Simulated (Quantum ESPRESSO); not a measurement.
# Simulated XPS, UPS and emission spectra of MnO2, part 2 of 3

Aim: the valence spectrum of MnO2 from He I to hard X-rays, and which orbitals make each feature.

Quantum ESPRESSO 7.5; DFT, PBE, plane waves, ultrasoft GBRV pseudopotentials, scalar-relativistic (the session's first sound run).

So far, absolute magnetization (μB): step 2 (the base run: self-consistent run) 6.19; step 6 (PBE+U ultrasoft GBRV) 6.87.

## (10) Antiparallel moments: self-consistent run

The spectrum can hang on the magnetic order, so an antiparallel start is tried.

scf.in

```
&control
  calculation = 'scf'
  prefix = 'pes'
  outdir = './tmp'
  pseudo_dir = './pp'
  tprnfor = .true.
  tstress = .true.
/
&system
  ibrav = 0
  nat = 6
  ntyp = 3
  ecutwfc = 40.0
  ecutrho = 200.0
  occupations = 'smearing'
  nbnd = 45
  smearing = 'fd'
  degauss = 0.00147
  nspin = 2
  starting_magnetization(1) = 0.267
  starting_magnetization(2) = -0.267
/
&electrons
  conv_thr = 3.6e-08
  mixing_beta = 0.3
  electron_maxstep = 120
/
ATOMIC_SPECIES
Mn 54.9380 mn_pbe_v1.5.uspp.F.UPF
Mn1 54.9380 mn_pbe_v1.5.uspp.F.UPF
O 15.9990 o_pbe_v1.2.uspp.F.UPF
CELL_PARAMETERS angstrom
 4.398300000 0.000000000 0.000000000
 0.000000000 4.398300000 0.000000000
 0.000000000 0.000000000 2.873000000
ATOMIC_POSITIONS crystal
Mn 0.500000000 0.500000000 0.500000000
Mn1 0.000000000 0.000000000 0.000000000
O 0.805150000 0.194850000 0.500000000
O 0.694850000 0.694850000 0.000000000
O 0.194850000 0.805150000 0.500000000
O 0.305150000 0.305150000 0.000000000
K_POINTS automatic
6 6 8 0 0 0
HUBBARD (ortho-atomic)
U Mn-3d 3.9
U Mn1-3d 3.9
```

The run is started by

```console
$ OMP_NUM_THREADS=1 mpirun -n 4 pw.x -nk 4 -in scf.in > scf.out
```

Run time: 57 s. Hardware: 4 MPI ranks of Arm Neoverse V2, shared host; 3.8 min of CPU time.

Numbers from this step:

```yaml
free_energy: -7501.8717 eV
fermi_energy: 10.67 eV
pressure: 10.03 GPa
absolute_magnetization: 6.43 μB
site_moments: 2.596, -2.596, -0.0088, 0.0088, -0.0088, 0.0088 μB
gap_on_the_k_mesh: 0.2936 eV
```

Between step 2 and this run (PBE+U ultrasoft GBRV and other starting moments) the value for the absolute magnetization moves from 6.19 μB to 6.43 μB (+4 %).

## (11) Antiparallel moments: bands

bands.in

```
&control
  calculation = 'bands'
  prefix = 'pes'
  outdir = './tmp'
  pseudo_dir = './pp'
  verbosity = 'high'
/
&system
  ibrav = 0
  nat = 6
  ntyp = 3
  ecutwfc = 40.0
  ecutrho = 200.0
  occupations = 'smearing'
  nbnd = 45
  smearing = 'fd'
  degauss = 0.00147
  nspin = 2
  starting_magnetization(1) = 0.267
  starting_magnetization(2) = -0.267
/
&electrons
  conv_thr = 3.6e-08
  mixing_beta = 0.3
  electron_maxstep = 120
  diago_full_acc = .true.
/
ATOMIC_SPECIES
Mn 54.9380 mn_pbe_v1.5.uspp.F.UPF
Mn1 54.9380 mn_pbe_v1.5.uspp.F.UPF
O 15.9990 o_pbe_v1.2.uspp.F.UPF
CELL_PARAMETERS angstrom
 4.398300000 0.000000000 0.000000000
 0.000000000 4.398300000 0.000000000
 0.000000000 0.000000000 2.873000000
ATOMIC_POSITIONS crystal
Mn 0.500000000 0.500000000 0.500000000
Mn1 0.000000000 0.000000000 0.000000000
O 0.805150000 0.194850000 0.500000000
O 0.694850000 0.694850000 0.000000000
O 0.194850000 0.805150000 0.500000000
O 0.305150000 0.305150000 0.000000000
K_POINTS crystal
93
 0.00000000 0.00000000 0.00000000 1
 0.00000000 0.05000000 0.00000000 1
 0.00000000 0.10000000 0.00000000 1
 0.00000000 0.15000000 0.00000000 1
 0.00000000 0.20000000 0.00000000 1
 0.00000000 0.25000000 0.00000000 1
 ! [... 85 more points ...]
 0.50000000 0.50000000 0.45000000 1
 0.50000000 0.50000000 0.50000000 1
HUBBARD (ortho-atomic)
U Mn-3d 3.9
U Mn1-3d 3.9
```

The run is started by

```console
$ OMP_NUM_THREADS=1 mpirun -n 4 pw.x -nk 4 -in bands.in > bands.out
```

It took 3.3 s on 4 MPI ranks.

The run ended with an error.

## (12) With PBEsol: self-consistent run

This step: DFT, PBEsol, plane waves, ultrasoft GBRV pseudopotentials, scalar-relativistic (Quantum ESPRESSO 7.5).

The run is repeated with PBEsol on the same cell, to see how much the levels hang on the functional.

Edit scf.in of step 10 so:

```diff
@@ -11,3 +11,3 @@
   nat = 6
-  ntyp = 3
+  ntyp = 2
   ecutwfc = 40.0
@@ -20,3 +20,2 @@
   starting_magnetization(1) = 0.267
-  starting_magnetization(2) = -0.267
 /
@@ -28,5 +27,4 @@
 ATOMIC_SPECIES
-Mn 54.9380 mn_pbe_v1.5.uspp.F.UPF
-Mn1 54.9380 mn_pbe_v1.5.uspp.F.UPF
-O 15.9990 o_pbe_v1.2.uspp.F.UPF
+Mn 54.9380 mn_pbesol_v1.5.uspp.F.UPF
+O 15.9990 o_pbesol_v1.2.uspp.F.UPF
 CELL_PARAMETERS angstrom
@@ -37,3 +35,3 @@
 Mn 0.500000000 0.500000000 0.500000000
-Mn1 0.000000000 0.000000000 0.000000000
+Mn 0.000000000 0.000000000 0.000000000
 O 0.805150000 0.194850000 0.500000000
@@ -44,4 +42 @@
 6 6 8 0 0 0
-HUBBARD (ortho-atomic)
-U Mn-3d 3.9
-U Mn1-3d 3.9
```

The run is started by

```console
$ OMP_NUM_THREADS=1 mpirun -n 4 pw.x -nk 4 -in scf.in > scf.out
```

The job ended after 34 s (4 MPI ranks).

This step gave:

| Quantity | Value |
| --- | --- |
| free energy | -7499.9038 eV |
| Fermi energy | 10.81 eV |
| pressure | -2.369 GPa |
| absolute magnetization | 6.19 μB |
| magnetization | 6 μB |
| site moments | 2.394, 2.394, 0.0934, 0.0934, 0.0934, 0.0934 μB |

The value for the absolute magnetization stays at 6.19 μB, as in step 2 (changed since: PBEsol ultrasoft GBRV and potentials gbrv-PBEsol-1.5).

## (13) With PBEsol: levels for the DOS

nscf.in

```
&control
  calculation = 'nscf'
  prefix = 'pes'
  outdir = './tmp'
  pseudo_dir = './pp'
  verbosity = 'high'
/
&system
  ibrav = 0
  nat = 6
  ntyp = 2
  ecutwfc = 40.0
  ecutrho = 200.0
  occupations = 'smearing'
  nbnd = 45
  smearing = 'fd'
  degauss = 0.00147
  nspin = 2
  starting_magnetization(1) = 0.267
/
&electrons
  conv_thr = 3.6e-08
  mixing_beta = 0.3
  electron_maxstep = 120
  diago_full_acc = .true.
/
ATOMIC_SPECIES
Mn 54.9380 mn_pbesol_v1.5.uspp.F.UPF
O 15.9990 o_pbesol_v1.2.uspp.F.UPF
CELL_PARAMETERS angstrom
 4.398300000 0.000000000 0.000000000
 0.000000000 4.398300000 0.000000000
 0.000000000 0.000000000 2.873000000
ATOMIC_POSITIONS crystal
Mn 0.500000000 0.500000000 0.500000000
Mn 0.000000000 0.000000000 0.000000000
O 0.805150000 0.194850000 0.500000000
O 0.694850000 0.694850000 0.000000000
O 0.194850000 0.805150000 0.500000000
O 0.305150000 0.305150000 0.000000000
K_POINTS automatic
8 8 14 0 0 0
```

The run is started by

```console
$ OMP_NUM_THREADS=1 mpirun -n 4 pw.x -nk 4 -in nscf.in > nscf.out
```

Elapsed: 39 s, on 4 MPI ranks; 2.6 min of CPU time.

## (14) Projected DOS and spectra

projwfc.in

```
&projwfc
  prefix = 'pes'
  outdir = './tmp'
  filpdos = 'pes'
  ngauss = 0
  degauss = 0.00735
  DeltaE = 0.05
  Emin = -25.19
  Emax = 22.81
/
```

The run is started by

```console
$ OMP_NUM_THREADS=1 mpirun -n 4 projwfc.x -nk 4 -in projwfc.in > projwfc.out
```

Run time: 3.7 s. Hardware: 4 MPI ranks; 17 s of CPU time.

This step gave:

* share of occupied states in no projected shell: 0.0017 of the occupied states in the window
* DOS at the Fermi level: 0.8987 states/eV/cell

Simulated valence spectra by photon energy, shown to 13 eV, since a deeper line would dwarf them at some energies; the 100 % can be that line's tail at the edge; this run's widths, added to any smearing of the DOS itself: Gaussian 0.3 eV, Lorentzian 0.1 eV plus 0.05 an eV of depth. The intensity by binding energy, zero at the Fermi level; values in % of the maximum within 13 eV:

| binding energy (eV) | 21.2 eV | 40.8 eV | 600 eV | 1486.7 eV | 5950 eV |
| --- | --- | --- | --- | --- | --- |
| -1 | 1.61 | 1.73 | 1.80 | 2.02 | 2.51 |
| 0 | 19.4 | 21.9 | 23.4 | 23.3 | 17.4 |
| 1 | 47.9 | 49.2 | 43.8 | 43.8 | 34.3 |
| 2 | 81.8 | 92.1 | 99.0 | 99.2 | 79.1 |
| 3 | 73.5 | 77.6 | 74.0 | 75.0 | 64.1 |
| 4 | 99.4 | 99.6 | 85.3 | 89.4 | 90.8 |
| 5 | 74.0 | 74.8 | 66.2 | 70.9 | 82.4 |
| 6 | 80.9 | 82.6 | 74.4 | 78.5 | 87.1 |
| 7 | 56.8 | 57.6 | 51.5 | 56.5 | 79.6 |
| 8 | 11.7 | 12.1 | 11.6 | 13.5 | 21.8 |
| 9 | 2.74 | 2.88 | 3.22 | 4.32 | 8.27 |
| 10 | 1.39 | 1.53 | 2.15 | 3.38 | 7.65 |
| 11 | 0.876 | 1.03 | 1.93 | 3.47 | 8.77 |
| 12 | - | 0.806 | 2.08 | 4.13 | 11.2 |

Maxima picked by a test of local sharpness, so broad peaks and shoulders can be missing; peaks within 0.45 eV of a curve's cut are left out. Valence peaks, by row:

```csv
photon energy (eV),binding energy (eV),height (% of the maximum within 13 eV),main shell,its share (%)
21.2,6.298,84.74,O 2p,83.3
21.2,4.048,100,O 2p,85.51
21.2,2.648,77.07,O 2p,77.15
21.2,1.598,95.72,O 2p,82.04
21.2,0.4483,51.41,O 2p,76.04
40.8,18,19.36,O 2s,77.58
40.8,6.298,86.83,O 2p,67.45
40.8,4.048,100,O 2p,70.95
40.8,2.648,84.67,O 2p,58.26
40.8,1.648,99.76,O 2p,64.67
40.8,0.4483,57.19,O 2p,56.72
600,18,158.2,O 2s,93.71
600,6.298,78.65,Mn 3d,66.4
600,3.998,85.57,Mn 3d,63.1
600,2.598,87.01,Mn 3d,75.83
600,2.048,100,Mn 3d,78.54
600,0.3983,59.68,Mn 3d,77.63
1487,18,366.9,O 2s,95.9
1487,6.298,83.15,Mn 3d,60.02
1487,4.048,89.64,Mn 3d,57.11
1487,2.598,87.03,Mn 3d,72.45
1487,2.048,100,Mn 3d,75.06
1487,0.4483,58.85,Mn 3d,74.81
5950,18,1075,O 2s,96.29
5950,6.498,100,Mn 4s,39.28
5950,4.198,93.58,Mn 3d,29.12
5950,2.648,69.56,Mn 3d,50.34
5950,1.998,79.3,Mn 3d,51.87
5950,0.4483,41.59,Mn 3d,59.04
```

Spectra as before, but with a recipe of its own (widths, and in some runs the light), which changes peak heights and what is resolved: Gaussian 0.3 eV, Lorentzian 0.1 eV plus 0.05 times the binding energy, unpolarised light, analyser at 60°, Fermi edge at 77 K; some photon energies differ too.

The two runs compared:

```
                               quantity  this run  base run  difference
DOS at the Fermi level (states/eV/cell)    0.8987    0.5387       0.360
```

## (15) With PBEsol: bands

Edit bands.in of step 11 so:

```diff
@@ -10,3 +10,3 @@
   nat = 6
-  ntyp = 3
+  ntyp = 2
   ecutwfc = 40.0
@@ -19,3 +19,2 @@
   starting_magnetization(1) = 0.267
-  starting_magnetization(2) = -0.267
 /
@@ -28,5 +27,4 @@
 ATOMIC_SPECIES
-Mn 54.9380 mn_pbe_v1.5.uspp.F.UPF
-Mn1 54.9380 mn_pbe_v1.5.uspp.F.UPF
-O 15.9990 o_pbe_v1.2.uspp.F.UPF
+Mn 54.9380 mn_pbesol_v1.5.uspp.F.UPF
+O 15.9990 o_pbesol_v1.2.uspp.F.UPF
 CELL_PARAMETERS angstrom
@@ -37,3 +35,3 @@
 Mn 0.500000000 0.500000000 0.500000000
-Mn1 0.000000000 0.000000000 0.000000000
+Mn 0.000000000 0.000000000 0.000000000
 O 0.805150000 0.194850000 0.500000000
@@ -53,4 +51 @@
  0.50000000 0.50000000 0.50000000 1
-HUBBARD (ortho-atomic)
-U Mn-3d 3.9
-U Mn1-3d 3.9
```

The run is started by

```console
$ OMP_NUM_THREADS=1 mpirun -n 4 pw.x -nk 4 -in bands.in > bands.out
```

Elapsed: 31 s, on 4 MPI ranks; 2 min of CPU time.

The electronic bands at the labelled points (eV, zero at the Fermi level; # counts the bands kept):

| point | up #17 | up #18 | up #19 | up #20 | down #12 | down #13 | down #14 | down #15 |
| --- | --- | --- | --- | --- | --- | --- | --- | --- |
| Γ | -0.75 | -0.31 | -0.12 | 2.62 | -0.46 | 0.04 | 0.34 | 0.49 |
| halfway | -0.89 | -0.30 | 0.70 | 2.47 | -0.72 | 0.36 | 0.71 | 0.72 |
| X | -0.71 | -0.71 | 2.11 | 2.11 | -1.32 | 0.72 | 0.72 | 1.07 |
| halfway | -0.28 | -0.28 | 1.75 | 1.75 | -1.79 | 0.47 | 0.47 | 0.78 |
| M | -0.04 | -0.04 | 1.37 | 1.37 | -2.04 | 0.08 | 0.08 | 0.50 |
| halfway | -0.60 | -0.17 | 0.83 | 2.36 | -0.98 | 0.11 | 0.49 | 0.77 |
| Γ | -0.75 | -0.31 | -0.12 | 2.62 | -0.46 | 0.04 | 0.34 | 0.49 |
| halfway | -0.58 | -0.41 | 0.52 | 1.79 | -1.02 | 0.52 | 0.56 | 0.92 |
| Z | -0.17 | -0.17 | 1.16 | 1.16 | -2.52 | 1.00 | 1.00 | 1.36 |
| halfway | -0.11 | -0.11 | 0.43 | 0.43 | -2.46 | 0.85 | 0.85 | 1.02 |
| R | -0.05 | -0.05 | 0.09 | 0.09 | -1.68 | 0.20 | 0.20 | 1.03 |
| halfway | -0.28 | -0.28 | 0.59 | 0.59 | -1.61 | 0.49 | 0.49 | 1.04 |
| A | -0.78 | -0.78 | 1.60 | 1.60 | -1.57 | 1.02 | 1.02 | 1.05 |
| halfway | -0.49 | -0.02 | 0.02 | 1.59 | -1.87 | 0.45 | 1.02 | 1.04 |
| Z | -0.17 | -0.17 | 1.16 | 1.16 | -2.52 | 1.00 | 1.00 | 1.36 |
| jump to X | -0.71 | -0.71 | 2.11 | 2.11 | -1.32 | 0.72 | 0.72 | 1.07 |
| halfway | -0.61 | -0.61 | 0.85 | 0.85 | -1.57 | 0.82 | 0.82 | 1.30 |
| R | -0.05 | -0.05 | 0.09 | 0.09 | -1.68 | 0.20 | 0.20 | 1.03 |
| jump to M | -0.04 | -0.04 | 1.37 | 1.37 | -2.04 | 0.08 | 0.08 | 0.50 |
| halfway | -0.48 | -0.48 | 1.75 | 1.75 | -2.48 | 0.73 | 0.73 | 1.07 |
| A | -0.78 | -0.78 | 1.60 | 1.60 | -1.57 | 1.02 | 1.02 | 1.05 |

Of the bands kept, 1 crosses the Fermi level on this path, both spins counted.

## (16) With LDA: self-consistent run

This step: DFT, LDA, plane waves, ultrasoft GBRV pseudopotentials, scalar-relativistic (Quantum ESPRESSO 7.5).

The run is repeated with LDA on the same cell, to see how much the levels hang on the functional.

Edit scf.in of step 12 so:

```diff
@@ -27,4 +27,4 @@
 ATOMIC_SPECIES
-Mn 54.9380 mn_pbesol_v1.5.uspp.F.UPF
-O 15.9990 o_pbesol_v1.2.uspp.F.UPF
+Mn 54.9380 mn_lda_v1.5.uspp.F.UPF
+O 15.9990 o_lda_v1.2.uspp.F.UPF
 CELL_PARAMETERS angstrom
```

The run is started by

```console
$ OMP_NUM_THREADS=1 mpirun -n 4 pw.x -nk 4 -in scf.in > scf.out
```

It took 32 s on 4 MPI ranks; 2.2 min of CPU time.

This step gave:

| Quantity | Value |
| --- | --- |
| free energy | -7505.9410 eV |
| Fermi energy | 10.59 eV |
| pressure | -10.43 GPa |
| absolute magnetization | 6 μB |
| magnetization | 5.88 μB |
| site moments | 2.318, 2.318, 0.1071, 0.1071, 0.1071, 0.1071 μB |

The cell carries a net spin moment of 5.88 μB and an absolute one of 6.00 μB.

## (17) With LDA: levels for the DOS

Edit nscf.in of step 13 so:

```diff
@@ -27,4 +27,4 @@
 ATOMIC_SPECIES
-Mn 54.9380 mn_pbesol_v1.5.uspp.F.UPF
-O 15.9990 o_pbesol_v1.2.uspp.F.UPF
+Mn 54.9380 mn_lda_v1.5.uspp.F.UPF
+O 15.9990 o_lda_v1.2.uspp.F.UPF
 CELL_PARAMETERS angstrom
```

The run is started by

```console
$ OMP_NUM_THREADS=1 mpirun -n 4 pw.x -nk 4 -in nscf.in > nscf.out
```

The job ended after 39 s (4 MPI ranks).

## (18) Projected DOS and spectra

Edit projwfc.in of step 14 so:

```diff
@@ -7,4 +7,4 @@
   DeltaE = 0.05
-  Emin = -25.19
-  Emax = 22.81
+  Emin = -25.41
+  Emax = 22.59
 /
```

The run is started by

```console
$ OMP_NUM_THREADS=1 mpirun -n 4 projwfc.x -nk 4 -in projwfc.in > projwfc.out
```

Wall time 3.7 s (4 MPI ranks).

This step gave:

```
share of occupied states in no projected shell : 0.0016 of the occupied states in the window
DOS at the Fermi level                         : 2.520 states/eV/cell
```

Maxima picked by a test of local sharpness, so broad peaks and shoulders can be missing; peaks within 0.45 eV of a curve's cut are left out. Valence peaks, by row:

```csv
photon energy (eV),binding energy (eV),height (% of the maximum within 13 eV),main shell,its share (%)
21.2,6.5,87.07,O 2p,90.93
21.2,5.5,73.17,O 2p,91.05
21.2,4.1,100,O 2p,92.77
21.2,2.7,74.33,O 2p,88.64
21.2,1.65,88.08,O 2p,87.38
21.2,0.35,43.75,O 2p,83.51
60,17.75,45.43,O 2s,87.98
60,6.4,88.88,O 2p,67.84
60,5.45,74.73,O 2p,68.42
60,4.05,97.38,O 2p,73.09
60,2.65,81.57,O 2p,61.06
60,1.75,100,O 2p,57.01
60,0.35,54.22,O 2p,51.77
250,17.75,110.7,O 2s,91.32
250,6.35,74.35,Mn 3d,64.39
250,5.45,61.91,Mn 3d,62.79
250,4,74.93,Mn 3d,58.21
250,2.6,75.74,Mn 3d,72.32
250,1.85,100,Mn 3d,76.92
250,0.3,56.4,Mn 3d,78.74
1487,17.75,635.2,O 2s,96.98
1487,6.45,79.56,Mn 3d,58.01
1487,5.5,67.17,Mn 3d,56.88
1487,4.05,78.54,Mn 3d,54.13
1487,2.6,74.74,Mn 3d,72.21
1487,1.9,100,Mn 3d,76.91
1487,0.3,54.94,Mn 3d,79.65
5415,17.75,1654,O 2s,97.54
5415,6.6,100,Mn 4s,50.68
5415,5.6,75.74,Mn 4s,34.38
5415,4.75,81.52,Mn 4s,33.27
5415,4.3,83.16,O 2s,32.72
5415,2.65,53.17,Mn 3d,43.4
5415,1.8,70.32,Mn 3d,46.02
5415,0.35,32.45,Mn 3d,58.79
```

Spectra as before, but with a recipe of its own (widths, and in some runs the light), which changes peak heights and what is resolved: Gaussian 0.2 eV, Lorentzian 0.1 eV plus 0.03 times the binding energy, linear light, analyser at 0°, Fermi edge at 300 K; some photon energies differ too.

Side by side:

| quantity | this run | base run | difference |
| --- | --- | --- | --- |
| DOS at the Fermi level (states/eV/cell) | 2.5204 | 0.5387 | 1.98 |

## (19) With LDA: bands

Edit bands.in of step 15 so:

```diff
@@ -27,4 +27,4 @@
 ATOMIC_SPECIES
-Mn 54.9380 mn_pbesol_v1.5.uspp.F.UPF
-O 15.9990 o_pbesol_v1.2.uspp.F.UPF
+Mn 54.9380 mn_lda_v1.5.uspp.F.UPF
+O 15.9990 o_lda_v1.2.uspp.F.UPF
 CELL_PARAMETERS angstrom
```

The run is started by

```console
$ OMP_NUM_THREADS=1 mpirun -n 4 pw.x -nk 4 -in bands.in > bands.out
```

Run time: 30 s. Hardware: 4 MPI ranks.

The electronic bands at the labelled points (eV, zero at the Fermi level; # counts the bands kept):

```
    point  up #17  up #18  up #19  up #20  down #13  down #14  down #15  down #16
        Γ   -0.79   -0.28    0.01    2.56     -0.18      0.10      0.26      0.26
  halfway   -0.89   -0.18    0.68    2.41      0.14      0.47      0.49      0.63
        X   -0.62   -0.62    2.06    2.06      0.49      0.49      0.85      0.85
  halfway   -0.20   -0.20    1.73    1.73      0.25      0.25      0.56      0.56
        M    0.03    0.03    1.38    1.38     -0.14     -0.14      0.27      0.27
  halfway   -0.56   -0.08    0.83    2.29     -0.11      0.26      0.53      0.86
        Γ   -0.79   -0.28    0.01    2.56     -0.18      0.10      0.26      0.26
  halfway   -0.55   -0.29    0.54    1.75      0.29      0.35      0.70      1.28
        Z   -0.11   -0.11    1.15    1.15      0.75      0.75      1.14      1.14
  halfway   -0.05   -0.05    0.43    0.43      0.64      0.64      0.76      0.76
        R    0.01    0.01    0.11    0.11     -0.04     -0.04      0.77      0.77
  halfway   -0.22   -0.22    0.58    0.58      0.26      0.26      0.78      0.78
        A   -0.73   -0.73    1.57    1.57      0.79      0.79      0.80      0.80
  halfway   -0.44    0.04    0.05    1.56      0.22      0.77      0.78      0.97
        Z   -0.11   -0.11    1.15    1.15      0.75      0.75      1.14      1.14
jump to X   -0.62   -0.62    2.06    2.06      0.49      0.49      0.85      0.85
  halfway   -0.53   -0.53    0.83    0.83      0.60      0.60      1.07      1.07
        R    0.01    0.01    0.11    0.11     -0.04     -0.04      0.77      0.77
jump to M    0.03    0.03    1.38    1.38     -0.14     -0.14      0.27      0.27
  halfway   -0.43   -0.43    1.73    1.73      0.50      0.50      0.84      0.84
        A   -0.73   -0.73    1.57    1.57      0.79      0.79      0.80      0.80
```

Of the bands kept, 5 cross the Fermi level on this path, both spins counted.

## (20) Another Hubbard U: self-consistent run

This step: DFT, PBE+U, plane waves, ultrasoft GBRV pseudopotentials, scalar-relativistic (Quantum ESPRESSO 7.5).

U isn't known exactly, so another value shows how far the peaks follow it.

Edit scf.in of step 16 so:

```diff
@@ -27,4 +27,4 @@
 ATOMIC_SPECIES
-Mn 54.9380 mn_lda_v1.5.uspp.F.UPF
-O 15.9990 o_lda_v1.2.uspp.F.UPF
+Mn 54.9380 mn_pbe_v1.5.uspp.F.UPF
+O 15.9990 o_pbe_v1.2.uspp.F.UPF
 CELL_PARAMETERS angstrom
@@ -42 +42,3 @@
 6 6 8 0 0 0
+HUBBARD (ortho-atomic)
+U Mn-3d 7.0
```

The run is started by

```console
$ OMP_NUM_THREADS=1 mpirun -n 4 pw.x -nk 4 -in scf.in > scf.out
```

Run time: 46 s. Hardware: 4 MPI ranks; 3.1 min of CPU time.

This step gave:

- free energy: -7498.2544 eV
- Fermi energy: 10.32 eV
- pressure: 24.20 GPa
- absolute magnetization: 8.26 μB
- magnetization: 6.02 μB
- site moments: 3.063, 3.063, -0.2633, -0.2633, -0.2633, -0.2633 μB

For the absolute magnetization, step 2 gave 6.19 μB; this run, with PBE+U ultrasoft GBRV, gives 8.26 μB (+33 %).

## (21) Another Hubbard U: levels for the DOS

Edit nscf.in of step 17 so:

```diff
@@ -27,4 +27,4 @@
 ATOMIC_SPECIES
-Mn 54.9380 mn_lda_v1.5.uspp.F.UPF
-O 15.9990 o_lda_v1.2.uspp.F.UPF
+Mn 54.9380 mn_pbe_v1.5.uspp.F.UPF
+O 15.9990 o_pbe_v1.2.uspp.F.UPF
 CELL_PARAMETERS angstrom
@@ -42 +42,3 @@
 8 8 14 0 0 0
+HUBBARD (ortho-atomic)
+U Mn-3d 7.0
```

The run is started by

```console
$ OMP_NUM_THREADS=1 mpirun -n 4 pw.x -nk 4 -in nscf.in > nscf.out
```

The job ended after 42 s (4 MPI ranks; 2.8 min of CPU time).

This step gave:

```yaml
fermi_energy: 10.34 eV
```

## (22) Projected DOS and spectra

Edit projwfc.in of step 18 so:

```diff
@@ -7,4 +7,4 @@
   DeltaE = 0.05
-  Emin = -25.41
-  Emax = 22.59
+  Emin = -25.66
+  Emax = 22.34
 /
```

The run is started by

```console
$ OMP_NUM_THREADS=1 mpirun -n 4 projwfc.x -nk 4 -in projwfc.in > projwfc.out
```

Wall time 4 s (4 MPI ranks).

This step gave:

```
share of occupied states in no projected shell : 0.002 of the occupied states in the window
DOS at the Fermi level                         : 2.052 states/eV/cell
```

Side by side:

| quantity | this run | base run | difference |
| --- | --- | --- | --- |
| DOS at the Fermi level (states/eV/cell) | 2.0518 | 0.5387 | 1.51 |

(Continued in part 3 of 3.)

[Logs are printed without paths, hosts, clocks, repeated set-up lines and the standing remarks that a program may print on its own settings, such as how far it seeks lower states.]

[Hosts, paths, dates, database ids (printed as entryN), source tags and the programs' standing remarks are cut or masked in the printed files.]

[Maps of the electrostatic potential energy from the unnamed code leave out the sawtooth potential of an applied field or a dipole correction, so their vacuum need not be flat; work functions include it.]

[Peak lists hold at most the 14 tallest peaks of each spectrum; further lines can be left out.]
